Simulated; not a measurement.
# What other settings do to the phonons of HfSi (model cell, started as layered BN type), part 2 of 2

Which inputs matter for the phonons of HfSi (model cell, started as layered BN type), and which break the run?

DFT PBEsol, scalar-relativistic, plane waves, norm-conserving pseudopotentials.

So far, highest frequency on the path or at a solved wavevector (cm⁻¹): step 3 (response at finite wavevector) 392.

The structure was built from a prototype and need not be the compound's stable phase.

### Step 4. Test: one atom moved

The change under test: one atom moved. Away from rest the second derivatives are not those of a minimum. Against the base run the input also has no q mesh and a cap on SCF iterations.

input.yaml

```yaml
crystal:
  lattice:
    - [4.5456645189, 3.0958e-06, 0.0]
    - [-2.2728349405, 3.9366594025, 0.0]
    - [0.0, 0.0, 5.1946872813]
  atoms:
    - { symbol: Hf, position: [0.3509325134, 0.6666666528, 0.25] }
    - { symbol: Hf, position: [0.6666666667, 0.3333333333, 0.75] }
    - { symbol: Si, position: [0.6666666667, 0.3333333333, 0.25] }
    - { symbol: Si, position: [0.3333333333, 0.6666666667, 0.75] }
kpoints:
  mp_grid: { grid: [12, 12, 6] }
hamiltonian:
  xc: pbesol
  pseudopotentials: { kind: nc }
scf:
  occupations: { method: methfessel_paxton, width: 0.15 }
  max_iter: 90
output:
  eigenvalues: true
phonons:
  method: dfpt
```

Launch:

```
dft run input.yaml --threads 4 --pin off --max-ram 7168MiB --backend cpu --events-out ev --progress --plain --runs-dir out
```

Numbers of over 12 decimals in the logs are rounded to 6 here.

The program printed:

```text
zone centre: on kpoints.mp_grid the ground state, and the responses unless they are solved on pairs of k-points, stand on 296 of the mesh's 864 k-points, reduced under 2 symmetry operations, with k and −k counted as one. Each operation leaves every solved displacement unchanged or reverses it
Engine: dft, aarch64-unknown-linux-gnu
Pseudopotentials: kind: nc
Pseudopotential: Hf, nc, valence charge 12, recommended cutoff 789.130201 eV (normal), Hf.nc.paw (PseudoDojo's, or run here from an input of PseudoDojo's: the run reads no file of this project's for it)
Pseudopotential: Si, nc, valence charge 4, recommended cutoff 489.804952 eV (normal), Si.nc.paw (PseudoDojo's, or run here from an input of PseudoDojo's: the run reads no file of this project's for it)
Functional definition: PBEsol
  exchange = pbesol_x
  correlation = pbesol_c
Crystal: 4 atoms, lattice volume = 92.958 Å³
Basis set: ecut = 789.130201 eV, 4667 PW (Γ), exchange–correlation on 90×90×96 points (8 copies of the dense FFT grid, shifted against one another)
Bands: 20, of which v1, the nominal top of the filled ones, is band 16 counted from 1 (15 counted from 0)
Symmetry: 2 space group operations
k-points: 296 of 864 (time reversal used)
Non-local potential: Hf, projectors of the file, l = 0: 2, l = 1: 2, l = 2: 2, l = 3: 2
Non-local potential: Si, projectors of the file, l = 0: 2, l = 1: 2, l = 2: 2
Initial density: superposition of atomic densities (chi_scale 0.1, normalization cell, long waves kept (reshape's long-wave potential 0.00 eV rms))
Initial wavefunctions: pseudopotential atomic-orbital guess
Functional: x = pbesol(κ = 0.804, μ = 0.123457), c = pbesol(β = 0.046)
SCF iter   1: F=—  HF=-3299.991710 eV  |F-HF|=—  |Δ(HF+E_count)|=         —  Δρ=3.89e-2  dr2=2.34e0  ethr=3.10e-3  ⟨swp⟩=6.6  Hψ=32106  notcnv=0
preconditioner: auto → Kerker (q_TF=auto, 2.284 Å⁻¹)  [metal: Δε(μ)=0.017 eV  Ē_g=5.448 eV  σ=0.150 eV  W_gap=0.10  n_scr=20 (ndim 8)  ℏωp=15.4 eV  f_vac=0.000  D(μ)=0.55/eV (n_scr^D=0)]
SCF iter   2: F=—  HF=-3299.513541 eV  |F-HF|=—  |Δ(HF+E_count)|=   4.78e-1  S|Δr|=    0.00e0  Δρ=2.34e-2  dr2=8.83e-1  ethr=3.10e-3  ⟨swp⟩=4.0  Hψ=12412  notcnv=0
SCF iter   3: F=—  HF=-3299.247502 eV  |F-HF|=—  |Δ(HF+E_count)|=   2.66e-1  S|Δr|=    0.00e0  Δρ=4.28e-3  dr2=4.41e-2  ethr=2.76e-3  ⟨swp⟩=3.1  Hψ=10782  notcnv=0
SCF iter   4: F=—  HF=-3299.238231 eV  |F-HF|=—  |Δ(HF+E_count)|=   9.27e-3  S|Δr|=    0.00e0  Δρ=1.31e-3  dr2=3.27e-3  ethr=1.38e-4  ⟨swp⟩=2.7  Hψ=11209  notcnv=0
SCF iter   5: F=—  HF=-3299.238594 eV  |F-HF|=—  |Δ(HF+E_count)|=   3.64e-4  S|Δr|=    0.00e0  Δρ=3.60e-4  dr2=1.19e-4  ethr=1.02e-5  ⟨swp⟩=2.1  Hψ=8709  notcnv=0
SCF iter   6: F=—  HF=-3299.238695 eV  |F-HF|=—  |Δ(HF+E_count)|=   1.00e-4  S|Δr|=    0.00e0  Δρ=6.70e-5  dr2=3.56e-6  ethr=3.72e-7  ⟨swp⟩=2.7  Hψ=10773  notcnv=0
SCF iter   7: F=—  HF=-3299.238701 eV  |F-HF|=—  |Δ(HF+E_count)|=   5.99e-6  S|Δr|=    0.00e0  Δρ=1.26e-5  dr2=1.21e-7  ethr=1.11e-8  ⟨swp⟩=2.9  Hψ=12297  notcnv=0
SCF iter   8: F=—  HF=-3299.238690 eV  |F-HF|=—  |Δ(HF+E_count)|=   1.05e-5  S|Δr|=    0.00e0  Δρ=2.33e-6  dr2=5.63e-9  ethr=3.78e-10  ⟨swp⟩=2.5  Hψ=9723  notcnv=0
SCF iter   9: F=—  HF=-3299.238690 eV  |F-HF|=—  |Δ(HF+E_count)|=   4.14e-9  S|Δr|=    0.00e0  Δρ=6.05e-7  dr2=4.10e-10  ethr=1.76e-11  ⟨swp⟩=2.8  Hψ=10792  notcnv=0
SCF iter  10: F=—  HF=-3299.238690 eV  |F-HF|=—  |Δ(HF+E_count)|=  3.33e-10  S|Δr|=    0.00e0  Δρ=1.32e-7  dr2=2.78e-11  ethr=1.28e-12  ⟨swp⟩=2.4  Hψ=9076  notcnv=0
SCF iter  11: F=-3299.238690 eV  HF=-3299.238690 eV  |F-HF|=0.00e0  |Δ(HF+E_count)|=  1.46e-11  S|Δr|=    0.00e0  Δρ=3.27e-8  dr2=1.55e-12  ethr=1.00e-12  ⟨swp⟩=10.5  Hψ=41533  notcnv=0
SCF 1 converged in 11 iterations: F = -3299.238690 eV  dr2 = 1.55e-12
DFPT response loops at Γ: preconditioner auto → Kerker (q_TF=auto, 2.284 Å⁻¹) (partly filled bands, converged f_vac=0.000); β = 1.00, the filter's whole step (`scf.mixing.beta` (0.50) is not read by the response loops under this deck's `scf.mixing.preconditioner`; to damp them name `kerker` or `kerker_dos`, under which they read `scf.mixing.beta`, and type it under 1.00, their step now; both keys bind the ground state too); Broyden in place of MSR1
```

Run time: 4.9 min. Hardware: 4 threads of Arm Neoverse V1, shared host; peak memory 4.9 GiB.

The run was cut off at the time limit after its SCF cycle had converged; no result of it is taken.

The program's message: “Warning: RAYON_NUM_THREADS=4 ignore”

The fault put into the input: an atom off its rest position.

### Step 5. Test: Fermi-Dirac smearing 0.25 eV

The change under test: Fermi-Dirac smearing 0.25 eV. Smearing changes how the states near the Fermi level or the gap screen a displacement.

input.yaml

```yaml
crystal:
  lattice:
    - [4.5456645189, 3.0958e-06, 0.0]
    - [-2.2728349405, 3.9366594025, 0.0]
    - [0.0, 0.0, 5.1946872813]
  atoms:
    - { symbol: Hf, position: [0.3333333333, 0.6666666667, 0.25] }
    - { symbol: Hf, position: [0.6666666667, 0.3333333333, 0.75] }
    - { symbol: Si, position: [0.6666666667, 0.3333333333, 0.25] }
    - { symbol: Si, position: [0.3333333333, 0.6666666667, 0.75] }
kpoints:
  mp_grid: { grid: [12, 12, 6] }
hamiltonian:
  xc: pbesol
  pseudopotentials: { kind: nc }
scf:
  occupations: { method: fermi_dirac, width: 0.25 }
output:
  eigenvalues: true
phonons:
  method: dfpt
  qmesh: [2, 2, 2]
  temperatures: { t_max: 1000, t_step: 50 }
  qpath:
    path:
      - [[0.0, 0.0, 0.0], [0.5, 0.0, 0.0], [0.33333333, 0.33333333, 0.0], [0.0, 0.0, 0.0], [0.0, 0.0, 0.5], [0.5, 0.0, 0.5], [0.33333333, 0.33333333, 0.5], [0.0, 0.0, 0.5]]
      - [[0.5, 0.0, 0.5], [0.5, 0.0, 0.0]]
      - [[0.33333333, 0.33333333, 0.5], [0.33333333, 0.33333333, 0.0]]
    npoints: 10
```

The program printed:

```text
Warning: phonons: the dynamical matrix that this run interpolates holds no multipole term above the dipole-dipole one, and a site of this crystal is no centre of inversion, so its interpolated transverse optical and acoustic branches and sound speeds can stay off near Gamma, and the density of states and the thermodynamics with them. What a run solves at a wave vector of phonons.qpoints, Gamma apart, where the deck admits one, is free of this, and under fd what a larger phonons.supercell samples
band count auto-derived: 24 (N_el = 32.0; filled up to band 16; 20 by the electrons, moments and atoms)
Engine: dft, aarch64-unknown-linux-gnu
Pseudopotentials: kind: nc
Pseudopotential: Hf, nc, valence charge 12, recommended cutoff 789.130201 eV (normal), Hf.nc.paw (PseudoDojo's, or run here from an input of PseudoDojo's: the run reads no file of this project's for it)
Pseudopotential: Si, nc, valence charge 4, recommended cutoff 489.804952 eV (normal), Si.nc.paw (PseudoDojo's, or run here from an input of PseudoDojo's: the run reads no file of this project's for it)
Functional definition: PBEsol
  exchange = pbesol_x
  correlation = pbesol_c
Crystal: 4 atoms, lattice volume = 92.958 Å³
Basis set: ecut = 789.130201 eV, 4667 PW (Γ), exchange–correlation on 90×90×96 points (8 copies of the dense FFT grid, shifted against one another)
Bands: 24, of which v1, the nominal top of the filled ones, is band 16 counted from 1 (15 counted from 0)
Symmetry: 24 space group operations
k-points: 76 of 864
Non-local potential: Hf, projectors of the file, l = 0: 2, l = 1: 2, l = 2: 2, l = 3: 2
Non-local potential: Si, projectors of the file, l = 0: 2, l = 1: 2, l = 2: 2
Initial density: superposition of atomic densities (chi_scale 0.1, normalization cell, long waves kept (reshape's long-wave potential 0.00 eV rms))
Initial wavefunctions: pseudopotential atomic-orbital guess
Functional: x = pbesol(κ = 0.804, μ = 0.123457), c = pbesol(β = 0.046)
SCF iter   1: F=—  HF=-3300.098639 eV  |F-HF|=—  |Δ(HF+E_count)|=         —  Δρ=3.84e-2  dr2=2.28e0  ethr=3.10e-3  ⟨swp⟩=6.9  Hψ=9813  notcnv=0
preconditioner: auto → Kerker (q_TF=auto, 2.284 Å⁻¹)  [metal: Δε(μ)=0.025 eV  Ē_g=6.535 eV  σ=0.250 eV  W_gap=0.03  n_scr=20 (ndim 8)  ℏωp=15.4 eV  f_vac=0.000  D(μ)=0.93/eV (n_scr^D=2)]
SCF iter   2: F=—  HF=-3299.636613 eV  |F-HF|=—  |Δ(HF+E_count)|=   4.62e-1  Δρ=2.32e-2  dr2=8.69e-1  ethr=3.10e-3  ⟨swp⟩=1.2  Hψ=2481  notcnv=0
SCF iter   3: F=—  HF=-3299.388964 eV  |F-HF|=—  |Δ(HF+E_count)|=   2.48e-1  Δρ=4.43e-3  dr2=4.39e-2  ethr=2.72e-3  ⟨swp⟩=2.1  Hψ=3029  notcnv=0
SCF iter   4: F=—  HF=-3299.380747 eV  |F-HF|=—  |Δ(HF+E_count)|=   8.22e-3  Δρ=1.52e-3  dr2=4.89e-3  ethr=1.37e-4  ⟨swp⟩=2.8  Hψ=3514  notcnv=0
SCF iter   5: F=—  HF=-3299.380326 eV  |F-HF|=—  |Δ(HF+E_count)|=   4.21e-4  Δρ=6.60e-4  dr2=5.99e-4  ethr=1.53e-5  ⟨swp⟩=2.3  Hψ=2756  notcnv=0
SCF iter   6: F=—  HF=-3299.380352 eV  |F-HF|=—  |Δ(HF+E_count)|=   2.63e-5  Δρ=9.44e-5  dr2=9.26e-6  ethr=1.87e-6  ⟨swp⟩=2.8  Hψ=3058  notcnv=0
SCF iter   7: F=—  HF=-3299.380368 eV  |F-HF|=—  |Δ(HF+E_count)|=   1.60e-5  Δρ=1.34e-5  dr2=1.36e-7  ethr=2.89e-8  ⟨swp⟩=2.6  Hψ=3261  notcnv=0
SCF iter   8: F=—  HF=-3299.380358 eV  |F-HF|=—  |Δ(HF+E_count)|=   1.06e-5  Δρ=1.88e-6  dr2=3.26e-9  ethr=4.26e-10  ⟨swp⟩=3.1  Hψ=3585  notcnv=0
SCF iter   9: F=—  HF=-3299.380358 eV  |F-HF|=—  |Δ(HF+E_count)|=   3.35e-9  Δρ=5.18e-7  dr2=2.84e-10  ethr=1.02e-11  ⟨swp⟩=3.1  Hψ=3688  notcnv=0
SCF iter  10: F=-3299.380358 eV  HF=-3299.380358 eV  |F-HF|=4.55e-12  |Δ(HF+E_count)|=   2.99e-9  Δρ=7.99e-8  dr2=4.34e-12  ethr=1.00e-12  ⟨swp⟩=8.8  Hψ=13326  notcnv=0
SCF 1 converged in 10 iterations: F = -3299.380358 eV  dr2 = 4.34e-12
[...]
eigensolver tolerance schedule: the retry pair's looser diagonalisation over-reported the residual by 136029.91 of it (diagonalisation noise at an unbounded share of the residual, at the tolerance the schedule requests for it); recorded, not acted on — ethr = c·dr2/N_el stays at c = 1.0e-1
[...]
SCF 2 converged in 4 iterations: F = -3299.380358 eV  dr2 = 8.57e-13
phonons: the bands overlap, so this run is a metal and interpolates without the dipole-dipole term. If the crystal is really an insulator or semiconductor, its LO-TO splitting is missing
NSCF: frozen V_eff on 76 k-points
NSCF: frozen V_eff on 296 k-points
DFPT response loops at q = (0, 0, 0) (fractional): preconditioner auto → Kerker (q_TF=auto, 2.284 Å⁻¹) (partly filled bands, converged f_vac=0.000); β = 1.00, the filter's whole step (`scf.mixing.beta` (0.50) is not read by the response loops under this deck's `scf.mixing.preconditioner`; to damp them name `kerker` or `kerker_dos`, under which they read `scf.mixing.beta`, and type it under 1.00, their step now; both keys bind the ground state too); Broyden in place of MSR1
NSCF: frozen V_eff on 592 k-points
DFPT response loops at q = (0, 0, -0.5) (fractional): mixed as the last ones told, above
NSCF: frozen V_eff on 592 k-points
DFPT response loops at q = (0, -0.5, 0) (fractional): mixed as the last ones told, above
```

It took 5.2 min on 4 threads; peak memory 3.4 GiB.

The run was cut off at the time limit after its SCF cycle had converged; no result of it is taken.

The program's message: “Warning: phonons: the dynam”

### Step 6. Test: SCF threshold 1e-07 eV

The change under test: SCF threshold 1e-07 eV. Left out, the threshold of a response run is 1e-10 eV or tighter, since second derivatives need a tighter ground state than energies do; the typed value is looser.

input.yaml: that of step 5 with these lines changed.

```diff
@@ -16,3 +16,4 @@
 scf:
-  occupations: { method: fermi_dirac, width: 0.25 }
+  occupations: { method: methfessel_paxton, width: 0.15 }
+  convergence: { dr2_threshold: 1.0e-07 }
 output:
```

The program printed:

```text
Warning: phonons: the dynamical matrix that this run interpolates holds no multipole term above the dipole-dipole one, and a site of this crystal is no centre of inversion, so its interpolated transverse optical and acoustic branches and sound speeds can stay off near Gamma, and the density of states and the thermodynamics with them. What a run solves at a wave vector of phonons.qpoints, Gamma apart, where the deck admits one, is free of this, and under fd what a larger phonons.supercell samples
Engine: dft, aarch64-unknown-linux-gnu
Pseudopotentials: kind: nc
Pseudopotential: Hf, nc, valence charge 12, recommended cutoff 789.130201 eV (normal), Hf.nc.paw (PseudoDojo's, or run here from an input of PseudoDojo's: the run reads no file of this project's for it)
Pseudopotential: Si, nc, valence charge 4, recommended cutoff 489.804952 eV (normal), Si.nc.paw (PseudoDojo's, or run here from an input of PseudoDojo's: the run reads no file of this project's for it)
Functional definition: PBEsol
  exchange = pbesol_x
  correlation = pbesol_c
Crystal: 4 atoms, lattice volume = 92.958 Å³
Basis set: ecut = 789.130201 eV, 4667 PW (Γ), exchange–correlation on 90×90×96 points (8 copies of the dense FFT grid, shifted against one another)
Bands: 20, of which v1, the nominal top of the filled ones, is band 16 counted from 1 (15 counted from 0)
Symmetry: 24 space group operations
k-points: 76 of 864
Non-local potential: Hf, projectors of the file, l = 0: 2, l = 1: 2, l = 2: 2, l = 3: 2
Non-local potential: Si, projectors of the file, l = 0: 2, l = 1: 2, l = 2: 2
Initial density: superposition of atomic densities (chi_scale 0.1, normalization cell, long waves kept (reshape's long-wave potential 0.00 eV rms))
Initial wavefunctions: pseudopotential atomic-orbital guess
Functional: x = pbesol(κ = 0.804, μ = 0.123457), c = pbesol(β = 0.046)
SCF iter   1: F=—  HF=-3300.015229 eV  |F-HF|=—  |Δ(HF+E_count)|=         —  Δρ=3.87e-2  dr2=2.32e0  ethr=3.10e-3  ⟨swp⟩=6.5  Hψ=8195  notcnv=0
preconditioner: auto → Resta (q_TF=auto, 2.284 Å⁻¹)  ε∞=9.0  [insulator: Δε(μ)=0.103 eV  Ē_g=5.451 eV  σ=0.150 eV  W_gap=0.51  n_scr=20 (ndim 8)  ℏωp=15.4 eV  f_vac=0.000  D(μ)=0.53/eV (n_scr^D=0)  ε∞_Penn≈9.0]
SCF iter   2: F=—  HF=-3299.490137 eV  |F-HF|=—  |Δ(HF+E_count)|=   5.25e-1  S|Δr|=    0.00e0  Δρ=2.18e-2  dr2=7.30e-1  ethr=3.10e-3  ⟨swp⟩=3.4  Hψ=3140  notcnv=0
preconditioner: auto → Kerker (q_TF=auto, 2.284 Å⁻¹)  [metal: Δε(μ)=0.096 eV  Ē_g=5.241 eV  σ=0.150 eV  W_gap=0.50  n_scr=20 (ndim 8)  ℏωp=15.4 eV  f_vac=0.000  D(μ)=0.52/eV (n_scr^D=0)]
SCF iter   3: F=—  HF=-3299.277402 eV  |F-HF|=—  |Δ(HF+E_count)|=   2.13e-1  S|Δr|=    0.00e0  Δρ=4.10e-3  dr2=3.64e-2  ethr=2.28e-3  ⟨swp⟩=3.1  Hψ=2658  notcnv=0
SCF iter   4: F=—  HF=-3299.270215 eV  |F-HF|=—  |Δ(HF+E_count)|=   7.19e-3  S|Δr|=    0.00e0  Δρ=1.20e-3  dr2=2.77e-3  ethr=1.14e-4  ⟨swp⟩=2.7  Hψ=2915  notcnv=0
SCF iter   5: F=—  HF=-3299.270431 eV  |F-HF|=—  |Δ(HF+E_count)|=   2.16e-4  S|Δr|=    0.00e0  Δρ=3.79e-4  dr2=1.44e-4  ethr=8.65e-6  ⟨swp⟩=2.1  Hψ=2289  notcnv=0
SCF iter   6: F=—  HF=-3299.270496 eV  |F-HF|=—  |Δ(HF+E_count)|=   6.58e-5  S|Δr|=    0.00e0  Δρ=6.56e-5  dr2=3.81e-6  ethr=4.51e-7  ⟨swp⟩=2.7  Hψ=2645  notcnv=0
SCF iter   7: F=—  HF=-3299.270491 eV  |F-HF|=—  |Δ(HF+E_count)|=   5.68e-6  S|Δr|=    0.00e0  Δρ=1.23e-5  dr2=1.14e-7  ethr=1.19e-8  ⟨swp⟩=2.9  Hψ=3155  notcnv=0
SCF iter   8: F=-3299.270491 eV  HF=-3299.270491 eV  |F-HF|=2.15e-9  |Δ(HF+E_count)|=   1.53e-7  S|Δr|=    0.00e0  Δρ=2.13e-6  dr2=4.82e-9  ethr=3.13e-10  ⟨swp⟩=15.2  Hψ=14643  notcnv=0
SCF 1 converged in 8 iterations: F = -3299.270491 eV  dr2 = 4.82e-9
[...]
eigensolver tolerance schedule: the retry pair's looser diagonalisation over-reported the residual by 7708.46 of it (diagonalisation noise at 0.54 of the residual, at the tolerance the schedule requests for it); recorded, not acted on — ethr = c·dr2/N_el stays at c = 1.0e-1
[...]
SCF 2 converged in 2 iterations: F = -3299.270491 eV  dr2 = 1.82e-9
phonons: the bands overlap, so this run is a metal and interpolates without the dipole-dipole term. If the crystal is really an insulator or semiconductor, its LO-TO splitting is missing
NSCF: frozen V_eff on 76 k-points
WARN: eigensolver did not converge in 3 slots of this pass, the one above among them; of largest residual over every band (k=13): 1 band(s) unlocked (lowest unlocked band 19, counted from 0; max residual 1.04e-3 eV among the unlocked bands, 1.04e-3 eV over every band); of lowest unlocked band (k=9): band 19
NSCF: frozen V_eff on 296 k-points
DFPT response loops at q = (0, 0, 0) (fractional): preconditioner auto → Kerker (q_TF=auto, 2.284 Å⁻¹) (partly filled bands, converged f_vac=0.000); β = 1.00, the filter's whole step (`scf.mixing.beta` (0.50) is not read by the response loops under this deck's `scf.mixing.preconditioner`; to damp them name `kerker` or `kerker_dos`, under which they read `scf.mixing.beta`, and type it under 1.00, their step now; both keys bind the ground state too); Broyden in place of MSR1
NSCF: frozen V_eff on 592 k-points
DFPT response loops at q = (0, 0, -0.5) (fractional): mixed as the last ones told, above
NSCF: frozen V_eff on 592 k-points
DFPT response loops at q = (0, -0.5, 0) (fractional): mixed as the last ones told, above
```

The job ended after 5.2 min (4 threads; peak memory 3.2 GiB).

The run was cut off at the time limit after its SCF cycle had converged; no result of it is taken.

The program's message: “Warning: phonons: the dynam”

### Step 7. Results

| Item | Value |
| --- | --- |
| highest optical mode at the zone centre (no LO-TO term), base | 392 cm⁻¹ |
| lowest optical zone-centre mode, base | 79.9 cm⁻¹ |

In words: With one atom moved the run was stopped at its time limit after 295 s, which says nothing on the setting. With Fermi-Dirac smearing 0.25 eV the run was stopped at its time limit after 311 s, which says nothing on the setting. With SCF threshold 1e-07 eV the run was stopped at its time limit after 311 s, which says nothing on the setting. With no gap, or one that is small against the smearing, the frequencies hang on the k mesh and the smearing, most of all near Kohn anomalies. Spin-orbit coupling is left out, which can matter for the heavy elements here. A phonon run warned that its eigensolver left some bands unconverged in a pass. The starting cell was built on a prototype and not taken from a measurement, so the phase need not exist. These are harmonic frequencies at zero temperature: anharmonic shifts, linewidths and thermal expansion are left out.

[Logs are printed without paths, hosts, clocks, repeated set-up lines and the standing remarks that a program may print on its own settings, such as how far it seeks lower states.]

[Hosts, paths, dates, database ids (printed as entryN), source tags and the programs' standing remarks are cut or masked in the printed files.]
